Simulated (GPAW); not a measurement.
**BeZn3Te4 (ordered alloy, started on the wurtzite lattice) (P3m1): G0W0 with GPAW, start to end**

Aim: the G0W0 gap of BeZn3Te4 (ordered alloy, started on the wurtzite lattice) (P3m1) on PBE, step by step.

Method: PBE and many-body steps on it, plane waves, in GPAW 26.7.0.

The structure was built from a prototype and need not be the compound's stable phase.

### Step 1. Starting point

Symmetry: P3m1, No. 156, trigonal system. The conventional cell has a = 4.071 Å, b = 4.071 Å, c = 13.294 Å, α = 90.00°, β = 90.00°, γ = 120.00°. Be has 4 Te at 2.49 Å nearest. Nearest to Zn lie 4 Te at 2.49 Å. Te has 3 Zn at 2.49 Å and 1 Be at 2.49 Å nearest. Te has 4 Zn at 2.49 Å nearest. Nearest to Zn lie 4 Te at 2.49 Å. Farther neighbours and most contacts between anions are not listed.

The start is a generated structure, not a measured one. The structure type comes from a generator and need not be one that this composition takes. Spin-orbit coupling is left out unless a step names it.

### Step 2. Relaxation

This step: GPAW 26.7.0; DFT, PBE, plane waves, PAW.

A relaxation at this level of theory: leftover forces would pass straight into the levels.

run.py reads:

```python
import json
import numpy as np
from gpaw.mpi import world
from ase import Atoms
from ase.constraints import FixSymmetry
from ase.filters import FrechetCellFilter
from ase.optimize import BFGS
from gpaw import GPAW, PW, FermiDirac

atoms = Atoms(['Be', 'Zn', 'Te', 'Te', 'Zn', 'Zn', 'Te', 'Te'],
    cell=[[4.0705620546, 0.0000000000, 0.0000000000],
      [-2.0352810273, 3.5252101469, 0.0000000000],
      [0.0000000000, 0.0000000000, 13.2944556702]],
    scaled_positions=[[0.3333333333, 0.6666666667, 0.0000000000],
      [0.6666666667, 0.3333333333, 0.2500000000],
      [0.3333333333, 0.6666666667, 0.1875000000],
      [0.6666666667, 0.3333333333, 0.4375000000],
      [0.3333333333, 0.6666666667, 0.5000000000],
      [0.6666666667, 0.3333333333, 0.7500000000],
      [0.3333333333, 0.6666666667, 0.6875000000],
      [0.6666666667, 0.3333333333, 0.9375000000]],
    pbc=(True, True, True))
atoms.set_constraint(FixSymmetry(atoms))
atoms.calc = GPAW(mode=PW(700),
    xc='PBE',
    kpts={'size': (6, 6, 2), 'gamma': True},
    occupations=FermiDirac(0.02),
    convergence={'density': 1e-5},
    txt='relax.txt')
steps = []
opt = BFGS(FrechetCellFilter(atoms, mask=[1, 1, 1, 1, 1, 1]), logfile='bfgs.log')
opt.attach(lambda: steps.append([atoms.get_potential_energy(), atoms.cell[:], atoms.positions.copy(), atoms.get_forces()]))
converged = opt.run(fmax=0.03, steps=50)
res = {'converged': bool(converged), 'steps': steps, 'cell': atoms.cell[:], 'frac': atoms.get_scaled_positions()}

if world.rank == 0:
    with open('result.json', 'w') as f:
        json.dump(res, f, default=lambda x: x.tolist())
```

Run with:

```
$ mpirun -n 8 gpaw python run.py
```

Numbers of over 12 decimals in the logs are rounded to 6 here.

What it wrote:

```text
Step     Time          Energy          fmax
BFGS:    0       -22.344166        1.646521
BFGS:    1       -22.498646        1.521127
BFGS:    2       -23.173390        0.735181
[...]
BFGS:   12       -23.418516        0.032020
BFGS:   13       -23.418625        0.023969
```

Run time: 5 min. Hardware: 8 MPI ranks of Arm Neoverse V1, shared host; peak memory 3.1 GiB; 40 min of CPU time.

The steps of the relaxation:

```csv
step,energy less that of the first step (eV),largest force (eV/Å)
1,0.0000,1.4692
2,-0.1545,1.2359
3,-0.8292,0.6577
4,-0.8958,0.8683
5,-0.9886,0.7995
6,-1.0441,0.5348
7,-1.0664,0.2391
8,-1.0706,0.1648
9,-1.0718,0.1348
10,-1.0731,0.0770
11,-1.0739,0.0338
12,-1.0742,0.0352
13,-1.0743,0.0303
14,-1.0745,0.0227
```

The atoms that moved most (Å):

| atom | dx | dy | dz | length |
| --- | --- | --- | --- | --- |
| Te3 | 0.000 | 0.000 | -0.169 | 0.169 |
| Te8 | 0.000 | 0.000 | 0.147 | 0.147 |
| Zn6 | 0.000 | 0.000 | 0.116 | 0.116 |
| Zn2 | 0.000 | 0.000 | -0.087 | 0.087 |
| Te4 | 0.000 | 0.000 | -0.063 | 0.063 |
| Te7 | 0.000 | 0.000 | 0.040 | 0.040 |
| Zn5 | 0.000 | 0.000 | 0.011 | 0.011 |

Final coordinates:

```cif
data_structure
_symmetry_space_group_name_H-M 'P 1'
_symmetry_Int_Tables_number 1
_cell_length_a 4.2688
_cell_length_b 4.2688
_cell_length_c 14.0487
_cell_angle_alpha 90.000
_cell_angle_beta 90.000
_cell_angle_gamma 120.000
_cell_volume 221.71
loop_
_atom_site_label
_atom_site_type_symbol
_atom_site_fract_x
_atom_site_fract_y
_atom_site_fract_z
_atom_site_occupancy
Be1 Be 0.33333 0.66667 0.00029 1
Zn2 Zn 0.66667 0.33333 0.24382 1
Te3 Te 0.33333 0.66667 0.17549 1
Te4 Te 0.66667 0.33333 0.43301 1
Zn5 Zn 0.33333 0.66667 0.50082 1
Zn6 Zn 0.66667 0.33333 0.75824 1
Te7 Te 0.33333 0.66667 0.69035 1
Te8 Te 0.66667 0.33333 0.94799 1
```

### Step 3. Ground state

The ground-state density comes first.

run.py reads:

```python
import json
import numpy as np
from gpaw.mpi import world
from ase import Atoms
from gpaw import GPAW, PW, FermiDirac

atoms = Atoms(['Be', 'Zn', 'Te', 'Te', 'Zn', 'Zn', 'Te', 'Te'],
    cell=[[4.2688478579, 0.0000000000, 0.0000000000],
      [-2.1344239289, 3.6969306898, 0.0000000000],
      [0.0000000000, 0.0000000000, 14.0487310599]],
    scaled_positions=[[0.3333333333, 0.6666666667, 0.0002863904],
      [0.6666666667, 0.3333333333, 0.2438211511],
      [0.3333333333, 0.6666666667, 0.1754883957],
      [0.6666666667, 0.3333333333, 0.4330124356],
      [0.3333333333, 0.6666666667, 0.5008189212],
      [0.6666666667, 0.3333333333, 0.7582379706],
      [0.3333333333, 0.6666666667, 0.6903514465],
      [0.6666666667, 0.3333333333, 0.9479874031]],
    pbc=(True, True, True))
calc = GPAW(mode=PW(600),
    xc='PBE',
    kpts={'size': (6, 6, 2), 'gamma': True},
    occupations=FermiDirac(0.001),
    nbands=-10,
    convergence={'density': 1e-6, 'bands': -3},
    maxiter=100,
    txt='gs.txt')
atoms.calc = calc
res = {'energy': atoms.get_potential_energy()}
kpts = calc.get_ibz_k_points()
res['kpts'] = kpts
res['eigenvalues'] = [calc.get_eigenvalues(kpt=k) for k in range(len(kpts))]
res['n_electrons'] = calc.get_number_of_electrons()
calc.write('gs.gpw')

if world.rank == 0:
    with open('result.json', 'w') as f:
        json.dump(res, f, default=lambda x: x.tolist())
```

Run with:

```
$ mpirun -n 8 gpaw python run.py
```

What it wrote:

```text
__  _  _
 | _ |_)|_||  |
 |__||  | ||/\| - 26.7.0

Input parameters:
  mode=PW(ecut=600.0),
  convergence={'density': 1e-06, 'bands': -3},
  kpts=MonkhorstPack(size=(6, 6, 2), gamma=True),
  maxiter=100,
  nbands=-10,
  occupations=Occupations(name='fermi-dirac', width=0.001, fixmagmom=False),
  xc=XC(name='PBE')
  [... matrices ...]
Diagonalizing LCAO Hamiltonian
Converting LCAO to pw mode

            Te

        Te  Zn

        Zn

            Te

            Zn
        Te

        Be

Atoms  # Å, Bohr magnetons
|   | symbol |         x |        y |         z |    initial magnetic moments |
| 0 |     Be | -0.000000 | 2.464620 |  0.004023 | ( 0.0000,  0.0000,  0.0000) |
| 1 |     Zn |  2.134424 | 1.232310 |  3.425378 | ( 0.0000,  0.0000,  0.0000) |
| 2 |     Te | -0.000000 | 2.464620 |  2.465389 | ( 0.0000,  0.0000,  0.0000) |
| 3 |     Te |  2.134424 | 1.232310 |  6.083275 | ( 0.0000,  0.0000,  0.0000) |
| 4 |     Zn | -0.000000 | 2.464620 |  7.035870 | ( 0.0000,  0.0000,  0.0000) |
| 5 |     Zn |  2.134424 | 1.232310 | 10.652281 | ( 0.0000,  0.0000,  0.0000) |
| 6 |     Te | -0.000000 | 2.464620 |  9.698562 | ( 0.0000,  0.0000,  0.0000) |
| 7 |     Te |  2.134424 | 1.232310 | 13.318020 | ( 0.0000,  0.0000,  0.0000) |

Unit cell  # Å
| periodic |         x |        y |         z |   lengths |     angles |
|      yes |  4.268848 | 0.000000 |  0.000000 |  4.268848 |  90.000000 |
|      yes | -2.134424 | 3.696931 |  0.000000 |  4.268848 |  90.000000 |
|      yes |  0.000000 | 0.000000 | 14.048731 | 14.048731 | 120.000000 |

Number of symmetries: 6
Symmetry operations  # r_c * U_cc + t_c -> r_c
|   | kind |            matrix            |
| 0 |  σ   |  1, 1, 0,  0,-1, 0,  0, 0, 1 |
| 1 |  E   |  1, 0, 0,  0, 1, 0,  0, 0, 1 |
| 2 |  C3  |  0, 1, 0, -1,-1, 0,  0, 0, 1 |
| 3 |  σ   |  0,-1, 0, -1, 0, 0,  0, 0, 1 |
| 4 |  σ   | -1, 0, 0,  1, 1, 0,  0, 0, 1 |
| 5 |  C3  | -1,-1, 0,  1, 0, 0,  0, 0, 1 |

BZ-sampling:
  Number of BZ points: 72
  Number of IBZ points: 14

  Monkhorst-Pack size: [6, 6, 2]
  Monkhorst-Pack shift: [0.083333, 0.083333, 0.25]

K-points  # in reciprocal-cell coordinates
|     |                                coordinates |     weight |
|   0 | (  0.00000000,   0.00000000,   0.00000000) | 0.01388889 |
|   1 | (  0.00000000,   0.00000000,   0.50000000) | 0.01388889 |
|   2 | (  0.16666667,   0.00000000,   0.00000000) | 0.08333333 |
|   3 | (  0.16666667,   0.00000000,   0.50000000) | 0.08333333 |
|   4 | (  0.33333333,  -0.16666667,   0.00000000) | 0.08333333 |
|   5 | (  0.33333333,  -0.16666667,   0.50000000) | 0.08333333 |
|   6 | (  0.33333333,   0.00000000,   0.00000000) | 0.08333333 |
|   7 | (  0.33333333,   0.00000000,   0.50000000) | 0.08333333 |
|   8 | (  0.33333333,   0.33333333,   0.00000000) | 0.02777778 |
|   9 | (  0.33333333,   0.33333333,   0.50000000) | 0.02777778 |
| ... |                                            |            |
|  13 | (  0.50000000,   0.50000000,   0.50000000) | 0.04166667 |

Plane wave coefficients: 7460
Cutoff: 600.0 eV

Spin-components: 1 (collinear spins)
Bands:           41
Projectors:      41
Spin-degeneracy: 2
Datatype:        complex128

  Storage: CPU
  Wave functions: 68_136_096 bytes (8_517_012 per core)
  Projectors: 51_517_536 bytes (6_439_692 per core)
  [... matrices ...]
Parallelization:
  kpt:    8
  domain: 1
  band:   1

Density:
  Valence electrons: 62.0
  Components: 1
  Grid points: [25 25 80]
  Charge: 0.0  # |e|

Potential:
  Grid points: [25 25 80]

species:
  Be:
    name:    Beryllium
    Z:       4.0
    valence: 2
    core:    2
    charge:  0.0  # [|e|]
    compensation charges:
      type: gauss
      rc: 0.25  # [Å]
      lmax: 2
    cutoffs:
      filter: 1.42  # [Å]
      core: 1.77  # [Å]
    projectors
    | kind |    occ | energy [eV] | rcut [Å] |
    |   2s |  2.000 |      -5.610 |    0.794 |
    |   2p |  0.000 |      -2.018 |    0.794 |
    |    s |        |      21.602 |    0.794 |

    Using partial waves for Be as LCAO basis

  Zn:
    name:    Zinc
    Z:       30.0
    valence: 12
    core:    18
    charge:  0.0  # [|e|]
    compensation charges:
      type: gauss
      rc: 0.37  # [Å]
      lmax: 2
    cutoffs:
      filter: 2.14  # [Å]
      core: 2.28  # [Å]
    projectors
    | kind |    occ | energy [eV] | rcut [Å] |
    |   4s |  2.000 |      -5.977 |    1.286 |
    |   4p |  0.000 |      -1.117 |    1.270 |
    |   3d | 10.000 |     -10.142 |    1.180 |
    |    s |        |      21.234 |    1.286 |
    |    p |        |      26.095 |    1.270 |
    |    d |        |      17.070 |    1.180 |

    Using partial waves for Zn as LCAO basis

  Te:
    name:    Tellurium
    Z:       52.0
    valence: 6
    core:    46
    charge:  0.0  # [|e|]
    compensation charges:
      type: gauss
      rc: 0.36  # [Å]
      lmax: 2
    cutoffs:
      filter: 2.09  # [Å]
      core: 3.17  # [Å]
    projectors
    | kind |    occ | energy [eV] | rcut [Å] |
    |   5s |  2.000 |     -15.089 |    1.180 |
    |   5p |  4.000 |      -5.955 |    1.196 |
    |    s |        |      12.123 |    1.180 |
    |    p |        |      21.256 |    1.196 |
    |    d |        |       0.000 |    1.238 |

    Using partial waves for Te as LCAO basis

Reference energy: -886144.898668  # eV

eigensolver:
  PPCG
  Converge bands: -3
  niter=2

density mixing:
  MSR1-Mixer
  Pratt-step length: 0.05
  Maximum mixing coefficient: 0.75
  Old densities: 10
  SVD Regularization: 0.005
  Good broyden scale: 1.0
  Trust region scale: 1.0
  Backstep threshold: 4.0
  History deletion threshold: 6.0
  Fourier metric: weight=20.0, sigma=0.015

occupation numbers:
  Fermi-Dirac:
    width: 0.0010  # eV

poisson solver:
  ecut: 4800.0  # eV

xc functional:
  name: PBE with 2 nearest neighbor stencil

Initialization done in: 1.584 s

convergence criteria:
- Maximum integral of absolute [dens]ity change: 1e-06 electrons / valence electron
- Maximum [total energy] change in last 3 cyles: 0.0005 eV / valence electron
- Maximum integral of absolute [eigenst]ate change: 4e-08 eV^2 / valence electron
maximum number of iterations: 100

SCF iterations
|iter     |     time |      energy | eigst |  dens |
|iter:   1|  |  -23.848192 | +1.71 |       |
|iter:   2|  |  -23.792546 | +1.05 | -1.25 |
|iter:   3|  |  -23.453026 | +0.55 | -1.30 |
|iter:   4|  |  -23.446888 | +0.15 | -1.63 |
|iter:   5|  |  -23.425682c| -0.11 | -1.96 |
|iter:   6|  |  -23.416318c| -0.56 | -2.24 |
|iter:   7|  |  -23.416243c| -1.06 | -2.59 |
|iter:   8|  |  -23.416399c| -1.41 | -2.99 |
|iter:   9|  |  -23.416413c| -1.63 | -3.52 |
|iter:  10|  |  -23.416403c| -1.79 | -3.71 |
|iter:  11|  |  -23.416404c| -2.01 | -4.19 |
|iter:  12|  |  -23.416404c| -2.26 | -4.84 |
|iter:  13|  |  -23.416404c| -2.48 | -5.35 |
|iter:  14|  |  -23.416404c| -2.66 | -5.65 |
|iter:  15|  |  -23.416404c| -2.81 | -6.34c|
|iter:  16|  |  -23.416404c| -3.04 | -6.95c|
|iter:  17|  |  -23.416404c| -3.22 | -7.37c|
|iter:  18|  |  -23.416404c| -3.29 | -7.73c|
|iter:  19|  |  -23.416404c| -3.47 | -8.08c|
|iter:  20|  |  -23.416404c| -3.67 | -8.53c|
|iter:  21|  |  -23.416404c| -3.76 | -8.92c|
|iter:  22|  |  -23.416404c| -3.98 | -9.28c|
|iter:  23|  |  -23.416404c| -4.19 | -9.56c|
|iter:  24|  |  -23.416404c| -4.22 | -9.85c|
|iter:  25|  |  -23.416404c| -4.46 |-10.31c|
|iter:  26|  |  -23.416404c| -4.57 |-10.51c|
|iter:  27|  |  -23.416404c| -4.62 |-10.63c|
|iter:  28|  |  -23.416404c| -4.68 |-10.94c|
|iter:  29|  |  -23.416404c| -4.82 |-10.91c|
|iter:  30|  |  -23.416404c| -5.02 |-11.40c|
|iter:  31|  |  -23.416404c| -5.10 |-11.04c|
|iter:  32|  |  -23.416404c| -5.34 |-11.71c|
|iter:  33|  |  -23.416404c| -5.44 |-11.12c|
|iter:  34|  |  -23.416404c| -5.65 |-11.86c|
[...]
|iter:  41|  |  -23.416404c| -6.43 |-11.34c|
|iter:  42|  |  -23.416404c| -6.62 |-11.77c|
|iter:  43|  |  -23.416404c| -6.74 |-11.39c|
|iter:  44|  |  -23.416404c| -6.92 |-11.70c|
|iter:  45|  |  -23.416404c| -7.01 |-11.42c|
|iter:  46|  |  -23.416404c| -7.70c|-11.67c|

Converged in 46 steps
SCF loop duration: 49.274 s (1.071 s/step)
Energy contributions relative to reference atoms: (reference = -886144.898668)
  [... matrices ...]
Energy contributions:
  Kinetic:          42.062012
  Coulomb:         -37.564503
  Zero:              0.610142
  External:          0.000000
  Xc:              -28.524055
  Entropy:          -0.000000
  Spinorbit:         0.000000
  ----------------------------
  Free energy:     -23.416404
  Extrapolated:    -23.416404

dipole moment: (0.397682, -0.229875, 1.876689)  # |e|*Ang

Fermi level: 4.772
Eigenvalues  # (at kpt = [0.000, 0.000, 0.000])
| band index |      eig [eV] | occ [0-2] |
|          0 |        -7.794 |     2.000 |
|        ... |               |           |
|         23 |         2.760 |     2.000 |
|         24 |         3.422 |     2.000 |
|         25 |         3.422 |     2.000 |
|         26 |         3.586 |     2.000 |
|         27 |         3.586 |     2.000 |
|         28 |         3.792 |     2.000 |
|         29 |         4.021 |     2.000 |
|         30 |         4.021 |     2.000 |
|         31 |         5.490 |     0.000 |
[...]
|         35 |         7.647 |     0.000 |
|         36 |         7.647 |     0.000 |
|         37 |         8.293 |     0.000 |
|         38 |         8.708 |     0.000 |
|        ... |               |           |
|         40 |         8.961 |     0.000 |

Gap: 1.469 eV
Transition (v -> c):
  (s=0, k=0, n=30, [0.00, 0.00, 0.00]) -> (s=0, k=0, n=31, [0.00, 0.00, 0.00])
No difference between direct/indirect transitions
# Writing to gs.gpw (mode='')
  [... matrices ...]
```

Elapsed: 53 s, on 8 MPI ranks; peak memory 2.1 GiB.

This step gave:

```
total energy               : -23.42 eV
gap                        : 1.469 eV
k of the valence top       : 0, 0, 0
k of the conduction bottom : 0, 0, 0
least direct gap           : 1.469 eV
```

The gap is direct, at Γ.

[end of part 1 of 2]

[Paths, hosts, dates, memory and timing lines, banners, echoed tables and standing remarks are left out of the program output.]

[Logs are printed without paths, hosts, clocks, repeated set-up lines and the standing remarks that a program may print on its own settings, such as how far it seeks lower states.]

[Runs of the session that timed out or met a known fault of the program may be left out.]

[Hosts, paths, dates, database ids (printed as entryN), source tags and the programs' standing remarks are cut or masked in the printed files.]
